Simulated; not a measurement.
## Mg(0001) + 1 ML S (top) / vacuum / Mg(0001): current against voltage

Does a monolayer on one electrode make the current depend on the sign of the bias? Case: Mg(0001) + 1 ML S (top) / vacuum / Mg(0001).

Method: plane-wave DFT, PBE, PAW files; relaxation of a short slab with its outermost layers held, in the first sound run; inputs show where later runs differ.

## Step 1: Starting point

The cell holds 9 atoms: 8 Mg and 1 S. Cell: a = 3.209 Å, b = 3.209 Å, c = 38.266 Å, α = 90.0°, β = 90.0°, γ = 120.0°. It derives from Mg. Vacuum lies along c.

## Step 2: Relaxing the junction's middle

The distances at the junction aren't known in advance. A short slab of four layers a side finds them cheaply; its lowest layers are held, and so are the top ones, which fixes the distance between the electrodes.

Contents of input.yaml:

```yaml
crystal:
  lattice:
    - [3.20927, 0.0, 0.0]
    - [-1.604635, 2.7793093476, 0.0]
    - [0.0, 0.0, 38.265625]
  atoms:
    - { symbol: Mg, position: [0.3333333333, 0.6666666667, 0.1567986933] }
    - { symbol: Mg, position: [0.0, 0.0, 0.2248797713] }
    - { symbol: Mg, position: [0.3333333333, 0.6666666667, 0.2929608493] }
    - { symbol: Mg, position: [0.0, 0.0, 0.3610419273] }
    - { symbol: S, position: [0.0, 0.0, 0.4298931482] }
    - { symbol: Mg, position: [0.0, 0.0, 0.560558726] }
    - { symbol: Mg, position: [0.3333333333, 0.6666666667, 0.628639804] }
    - { symbol: Mg, position: [0.0, 0.0, 0.696720882] }
    - { symbol: Mg, position: [0.3333333333, 0.6666666667, 0.76480196] }
kpoints:
  mp_grid: { grid: [9, 9, 1] }
hamiltonian:
  xc: pbe
scf:
  occupations: { method: fermi_dirac, width: 0.1 }
relax:
  f_tol: 0.03
  max_steps: 80
  constraints: [{ sites: [0, 1, 8, 7] }]
output:
  write_potential: true
  write_density: true
  volumetric_format: npy
```

Run with:

```sh
dft run input.yaml --threads 8 --pin off --max-ram 14336MiB --backend cpu --events-out ev --progress --plain --runs-dir out
```

Numbers of over 12 decimals in the logs are rounded to 6 here.

Log:

```text
Engine: dft, aarch64-unknown-linux-gnu
Pseudopotentials: kind: paw
Pseudopotential: Mg, paw, valence charge 10, recommended cutoff 420 eV (normal), Mg.paw
Pseudopotential: S, paw, valence charge 6, recommended cutoff 420 eV (normal), S.paw
Functional definition: PBE
  parameter kappa = 0.804
  parameter beta = 0.066725
  exchange = pbe_x(kappa = kappa, mu = beta*pi^2/3)
  correlation = pbe_c(beta = beta)
Crystal: 9 atoms, lattice volume = 341.312 Å³
Basis set: ecut = 420 eV, 6787 PW (Γ), exchange–correlation on 48×48×512 points (8 copies of the dense FFT grid, shifted against one another)
Bands: 52, of which v1, the nominal top of the filled ones, is band 43 counted from 1 (42 counted from 0)
Symmetry: 6 space group operations
Space group: P3m1 (ITA 156), of the structure as read, at distance tolerance 7.0e-5 Å
k-points: 12 of 81 (time reversal used)
Non-local potential: Mg, projectors of the file, l = 0: 3, l = 1: 2, l = 2: 1
Non-local potential: S, projectors of the file, l = 0: 2, l = 1: 2, l = 2: 2
PAW form: soft (Blöchl's): semilocal exchange-correlation on the pseudo side does not see the compensation charge
PAW one-centre angular grid: Mg, 110 points (default); XC on 64 Gauss nodes
PAW one-centre angular grid: S, 110 points (default); XC on 64 Gauss nodes
Initial density: superposition of atomic densities (neutral atoms: chi_scale 0, normalization atom), corrected by the library's trained network
Initial wavefunctions: pseudopotential atomic-orbital guess
Functional: x = pbe(κ = 0.804, μ = 0.219515), c = pbe(β = 0.066725)
SCF iter   1: F=—  HF=-16292.244966 eV  |F-HF|=—  |Δ(HF+E_count)|=         —  Δρ=2.06e-2  dr2=1.25e2  ethr=1.77e-3  ⟨swp⟩=13.5  Hψ=3093  notcnv=0  defer=1
preconditioner: auto → LDOS  [metal: Δε(μ)=0.036 eV  Ē_g=4.683 eV  σ=0.100 eV  W_gap=0.09  n_scr=26 (ndim 8)  ℏωp=9.0 eV  f_vac=0.329  D(μ)=5.04/eV (n_scr^D=18)  β→1.0]
SCF iter   2: F=—  HF=-16290.846535 eV  |F-HF|=—  |Δ(HF+E_count)|=    1.40e0  Δρ=2.80e-3  dr2=3.66e-1  ethr=1.77e-3  ⟨swp⟩=2.8  Hψ=876  notcnv=0  defer=3
SCF iter   3: F=—  HF=-16290.812765 eV  |F-HF|=—  |Δ(HF+E_count)|=   3.38e-2  Δρ=1.48e-3  dr2=3.23e-2  ethr=4.26e-4  ⟨swp⟩=2.6  Hψ=882  notcnv=0  defer=2
SCF iter   4: F=—  HF=-16290.810329 eV  |F-HF|=—  |Δ(HF+E_count)|=   2.44e-3  Δρ=5.69e-4  dr2=5.66e-3  ethr=3.76e-5  ⟨swp⟩=2.0  Hψ=795  notcnv=0  defer=2
SCF iter   5: F=—  HF=-16290.809715 eV  |F-HF|=—  |Δ(HF+E_count)|=   6.14e-4  Δρ=1.55e-4  dr2=9.09e-4  ethr=6.58e-6  ⟨swp⟩=2.0  Hψ=784  notcnv=0  defer=2
SCF iter   6: F=—  HF=-16290.809626 eV  |F-HF|=—  |Δ(HF+E_count)|=   8.86e-5  Δρ=3.87e-5  dr2=5.28e-5  ethr=1.06e-6  ⟨swp⟩=2.0  Hψ=686  notcnv=0  defer=2
SCF iter   7: F=-16290.809625 eV  HF=-16290.809625 eV  |F-HF|=9.02e-7  |Δ(HF+E_count)|=   7.64e-7  Δρ=8.06e-6  dr2=1.40e-6  ethr=2.62e-8  ⟨swp⟩=11.6  Hψ=4950  notcnv=0
SCF 1 converged in 7 iterations: F = -16290.809625 eV  dr2 = 1.40e-6
  greatest PAW one-centre occupation: 1.000 electrons in one spin orbital (limit 2), on the Mg atom at site 1 (counted from 0), in its partial waves of l = 0
relax step   1: F+E_penalty+E_count = -16290.80962460 eV  Δ(F+E_penalty+E_count) = +0.000e0 eV  max|allowed force component| = 9.721e-1 eV/Å  Δτ_max = 0.0000 Å  (7 SCF iters, dr2 threshold 2.25e-5 eV, accepted)
Initial density: handed on by an earlier stage of this run
Initial wavefunctions: those handed on with the density
iter 1 solved again at ethr=2.08e-4 eV; its pass at ethr=3.10e-3 eV (dr2=1.79e-1 eV) is discarded
SCF iter   1: F=—  HF=-16290.979074 eV  |F-HF|=—  |Δ(HF+E_count)|=         —  Δρ=3.92e-3  dr2=2.04e-1  ethr=2.08e-4  ⟨swp⟩=1.0  Hψ=1923  notcnv=0  defer=2
eigensolver tolerance schedule calibrated: the retry pair's looser diagonalisation under-reported the residual by θ = 0.13 (0.11/decade); ethr = c·dr2/N_el runs at the constant in force after the calibration composes with the one it found (an armed cap, an earlier calibration), c = 8.8e-2
preconditioner: auto → LDOS  [metal: Δε(μ)=0.028 eV  Ē_g=4.520 eV  σ=0.100 eV  W_gap=0.07  n_scr=26 (ndim 8)  ℏωp=9.0 eV  f_vac=0.334  D(μ)=5.85/eV (n_scr^D=20)  β→1.0]
SCF iter   2: F=—  HF=-16290.963305 eV  |F-HF|=—  |Δ(HF+E_count)|=   1.58e-2  Δρ=7.52e-4  dr2=1.71e-2  ethr=2.08e-4  ⟨swp⟩=2.0  Hψ=795  notcnv=0  defer=2
SCF iter   3: F=—  HF=-16290.963015 eV  |F-HF|=—  |Δ(HF+E_count)|=   2.90e-4  Δρ=2.37e-4  dr2=5.33e-4  ethr=1.75e-5  ⟨swp⟩=2.0  Hψ=789  notcnv=0  defer=2
SCF iter   4: F=—  HF=-16290.962905 eV  |F-HF|=—  |Δ(HF+E_count)|=   1.10e-4  Δρ=1.19e-4  dr2=2.47e-4  ethr=5.43e-7  ⟨swp⟩=2.5  Hψ=775  notcnv=0  defer=2
SCF iter   5: F=-16290.962857 eV  HF=-16290.962896 eV  |F-HF|=3.92e-5  |Δ(HF+E_count)|=   8.40e-6  Δρ=5.30e-5  dr2=4.72e-5  ethr=6.02e-8  ⟨swp⟩=10.3  Hψ=4494  notcnv=0
SCF 2 converged in 5 iterations: F = -16290.962857 eV  dr2 = 4.72e-5
  greatest PAW one-centre occupation: 1.000 electrons in one spin orbital (limit 2), on the Mg atom at site 3 (counted from 0), in its partial waves of l = 0
relax step   2: F+E_penalty+E_count = -16290.96285692 eV  Δ(F+E_penalty+E_count) = -1.532e-1 eV  max|allowed force component| = 3.665e-1 eV/Å  Δτ_max = 0.1939 Å  (5 SCF iters, dr2 threshold 5.91e-5 eV, accepted)
SCF iter   1: F=—  HF=-16290.984473 eV  |F-HF|=—  |Δ(HF+E_count)|=         —  Δρ=2.79e-3  dr2=1.36e-1  ethr=1.36e-3  ⟨swp⟩=4.3  Hψ=1398  notcnv=0
preconditioner: auto → LDOS  [metal: Δε(μ)=0.032 eV  Ē_g=4.738 eV  σ=0.100 eV  W_gap=0.08  n_scr=26 (ndim 8)  ℏωp=9.1 eV  f_vac=0.336  D(μ)=5.61/eV (n_scr^D=20)  β→1.0]
SCF iter   2: F=—  HF=-16290.977966 eV  |F-HF|=—  |Δ(HF+E_count)|=   6.51e-3  Δρ=4.93e-4  dr2=8.85e-3  ethr=1.59e-4  ⟨swp⟩=1.8  Hψ=761  notcnv=0  defer=1
SCF iter   3: F=—  HF=-16290.977914 eV  |F-HF|=—  |Δ(HF+E_count)|=   5.26e-5  Δρ=9.46e-5  dr2=1.45e-4  ethr=1.03e-5  ⟨swp⟩=1.8  Hψ=652  notcnv=0  defer=1
SCF iter   4: F=—  HF=-16290.978100 eV  |F-HF|=—  |Δ(HF+E_count)|=   1.86e-4  Δρ=2.78e-5  dr2=1.53e-5  ethr=1.69e-7  ⟨swp⟩=2.0  Hψ=773  notcnv=0
SCF iter   5: F=-16290.978099 eV  HF=-16290.978099 eV  |F-HF|=5.57e-7  |Δ(HF+E_count)|=   4.07e-7  Δρ=8.50e-6  dr2=7.64e-7  ethr=9.76e-9  ⟨swp⟩=11.0  Hψ=4988  notcnv=0
SCF 3 converged in 5 iterations: F = -16290.978099 eV  dr2 = 7.64e-7
relax step   3: F+E_penalty+E_count = -16290.97809855 eV  Δ(F+E_penalty+E_count) = -1.524e-2 eV  max|allowed force component| = 1.415e-1 eV/Å  Δτ_max = 0.1225 Å  (5 SCF iters, dr2 threshold 8.39e-6 eV, accepted)
[...]
relax step   4: F+E_penalty+E_count = -16290.98004072 eV  Δ(F+E_penalty+E_count) = -1.942e-3 eV  max|allowed force component| = 3.185e-2 eV/Å  Δτ_max = 0.0568 Å  (5 SCF iters, dr2 threshold 2.84e-6 eV, accepted)
SCF iter   1: F=—  HF=-16290.980077 eV  |F-HF|=—  |Δ(HF+E_count)|=         —  Δρ=1.73e-4  dr2=1.20e-3  ethr=1.32e-5  ⟨swp⟩=3.0  Hψ=1076  notcnv=0  defer=3
preconditioner: auto → LDOS  [metal: Δε(μ)=0.008 eV  Ē_g=4.680 eV  σ=0.100 eV  W_gap=0.02  n_scr=26 (ndim 8)  ℏωp=9.1 eV  f_vac=0.338  D(μ)=5.54/eV (n_scr^D=20)  β→1.0]
SCF iter   2: F=—  HF=-16290.980033 eV  |F-HF|=—  |Δ(HF+E_count)|=   4.47e-5  Δρ=4.15e-5  dr2=4.26e-5  ethr=1.40e-6  ⟨swp⟩=1.3  Hψ=724  notcnv=0  defer=3
SCF iter   3: F=—  HF=-16290.980166 eV  |F-HF|=—  |Δ(HF+E_count)|=   1.34e-4  Δρ=9.92e-6  dr2=1.28e-6  ethr=4.95e-8  ⟨swp⟩=2.0  Hψ=763  notcnv=0  defer=3
SCF iter   4: F=—  HF=-16290.980166 eV  |F-HF|=—  |Δ(HF+E_count)|=   3.23e-8  Δρ=3.41e-6  dr2=1.45e-7  ethr=1.16e-10  ⟨swp⟩=10.5  Hψ=4082  notcnv=0
SCF iter   5: F=-16290.980166 eV  HF=-16290.980166 eV  |F-HF|=9.34e-9  |Δ(HF+E_count)|=   3.92e-9  Δρ=1.14e-6  dr2=1.25e-8  ethr=1.16e-10  ⟨swp⟩=9.4  Hψ=3605  notcnv=0
SCF 5 converged in 5 iterations: F = -16290.980166 eV  dr2 = 1.25e-8
relax step   5: F+E_penalty+E_count = -16290.98016626 eV  Δ(F+E_penalty+E_count) = -1.255e-4 eV  max|allowed force component| = 6.399e-3 eV/Å  Δτ_max = 0.0111 Å  (5 SCF iters, accepted)
NSCF: frozen V_eff on 12 k-points
the band table was solved once a step of the walk had ended and its energy, with any forces and stress, was formed, with the checks that follow a solve (2966 applications of the Hamiltonian). They found nothing against the state; the energy, forces and stress were not computed again (output.eigenvalues in the input reference)
WARN: The output density's exchange-correlation potential varies sharply where the density is thin. Do not read a vacuum level from v_tot or v_xc, or from such a field of the output density. On a cell that repeats whose density bears no net charge and no dipole along the vacuum's axis use v_es (v_loc + v_h of the components); under efield.dipole_correction with no amplitude use v_es + v_field, which holds any externa [...]
SCF converged after 5 iterations
Free energy (F): -16290.980166 eV
Harris-Foulkes:  -16290.980166 eV  (|F-HF|=9.34e-9)
Internal energy: -16290.802063 eV  (E = F + TS)
E sigma→0 (E₀):  -16290.891115 eV
Entropy (-TS):   -0.178103 eV (-19.789 meV/atom)
Fermi energy:    1.815536 eV
--- Per-component energies (eV) ---
  E_band       = -3187.452591
  E_kinetic    = 698.949677
  E_local      = -54333.102420  (includes V_loc(G=0)·N_el)
  E_nonlocal   = 794.907873
  E_hartree    = 25129.656474
  E_xc         = -320.136267
  E_vxc        = -374.899321  (∫ρ·V_xc dr)
  E_paw        = -2941.037693  (= ΣΔE_a)
  E_vpaw       = -232.625082  (= ΣTr[D̂ρ^β])
  E_aug_tail   = -0.000026  (compensation charges beyond the density's cutoff)
  E_ewald      = 14679.960320
  E_smearing   = -0.178103  (= −TS)
  E_closure    = -0.000000  (closes the sum)
  Σ components = -16290.980166   (vs F -16290.980166, Δ=0.00e0)
--- Forces (eV/Å), atoms counted from 1 ---
  atom   1  Mg     0.00000000    -0.00000000    -0.01112840
  atom   2  Mg     0.00000000     0.00000000     0.04802314
  atom   3  Mg     0.00000000    -0.00000000    -0.00639935
  atom   4  Mg     0.00000000     0.00000000     0.00333573
  atom   5  S     -0.00000000     0.00000000    -0.00000330
  atom   6  Mg     0.00000000     0.00000000    -0.00004471
  atom   7  Mg     0.00000000    -0.00000000     0.00002126
  atom   8  Mg     0.00000000     0.00000000    -0.07399278
  atom   9  Mg     0.00000000    -0.00000000     0.04019538
  max |Σ_I F_I| component: 6.96e-6 eV/Å
--- Band table (eV; the first three rows and the last of 12) ---
  k-point 0: bands = [... 39 lower, -1.5112, -0.9141, 0.0072, 0.8832, 2.1106, 3.1257, 3.1295, 3.1295, ... 5 higher]
  k-point 1: bands = [... 39 lower, -1.3171, -0.6780, 0.2097, 1.1070, 2.1479, 2.5189, 2.9636, 3.3502, ... 5 higher]
  k-point 2: bands = [... 39 lower, -0.7561, 0.0235, 0.5877, 0.9512, 1.7799, 2.5847, 2.9534, 3.9997, ... 5 higher]
  k-point 11: bands = [... 39 lower, 1.5252, 1.5283, 1.5481, 2.1623, 2.1940, 2.2306, 2.2356, 2.2413, ... 5 higher]
--- Relaxed structure (5 steps of the walk, 5 accepted, 0 SCFs on fresh bases) ---
  F+E_penalty+E_count = -16290.98016626 eV   max|allowed force component| = 6.399e-3 eV/Å
  atoms:
    - { symbol: Mg, position: [0.333333, 0.666667, 0.1567986933] }
    - { symbol: Mg, position: [0.0, -2.375785896462145e-17, 0.224880] }
    - { symbol: Mg, position: [0.333333, 0.666667, 0.292100] }
    - { symbol: Mg, position: [-2.160037563275777e-18, -2.375785896462145e-17, 0.358594] }
    - { symbol: S, position: [-8.455364024318811e-18, -2.375785896462145e-17, 0.420312] }
    - { symbol: Mg, position: [-1.590201140120157e-18, -2.375785896462145e-17, 0.558757] }
    - { symbol: Mg, position: [0.333333, 0.666667, 0.628784] }
    - { symbol: Mg, position: [0.0, -2.375785896462145e-17, 0.696720882] }
    - { symbol: Mg, position: [0.333333, 0.666667, 0.76480196] }
```

Elapsed: 10 s, on 8 threads of Arm Neoverse V2, shared host; peak memory 1 GiB.

Step by step:

| step | energy less that of the first step (eV) | largest force component (eV/Å) |
| --- | --- | --- |
| 1 | 0.0000 | 0.9721 |
| 2 | -0.1532 | 0.3665 |
| 3 | -0.1685 | 0.1415 |
| 4 | -0.1704 | 0.0318 |
| 5 | -0.1705 | 0.0064 |

Forces are held to the 6 operations that the run works with; a distortion that breaks them can't arise in this run.

The atoms that moved most (Å):

| atom | dx | dy | dz | length |
| --- | --- | --- | --- | --- |
| S5 | 0.000 | 0.000 | -0.367 | 0.367 |
| Mg4 | 0.000 | 0.000 | -0.094 | 0.094 |
| Mg6 | 0.000 | 0.000 | -0.069 | 0.069 |
| Mg3 | 0.000 | 0.000 | -0.033 | 0.033 |
| Mg7 | 0.000 | 0.000 | 0.006 | 0.006 |

Numbers from this step:

* free energy: -16290.9802 eV
* energy at zero smearing: -16290.8911 eV
* Fermi energy: 1.816 eV

The largest force component on a free atom ends at 0.0064 eV/Å, under the tolerance of 0.03, after 5 steps.

(Part 1 of 2 ends here.)

[Logs are printed without paths, hosts, clocks, repeated set-up lines and the standing remarks that a program may print on its own settings, such as how far it seeks lower states.]

[Hosts, paths, dates, database ids (printed as entryN), source tags and the programs' standing remarks are cut or masked in the printed files.]
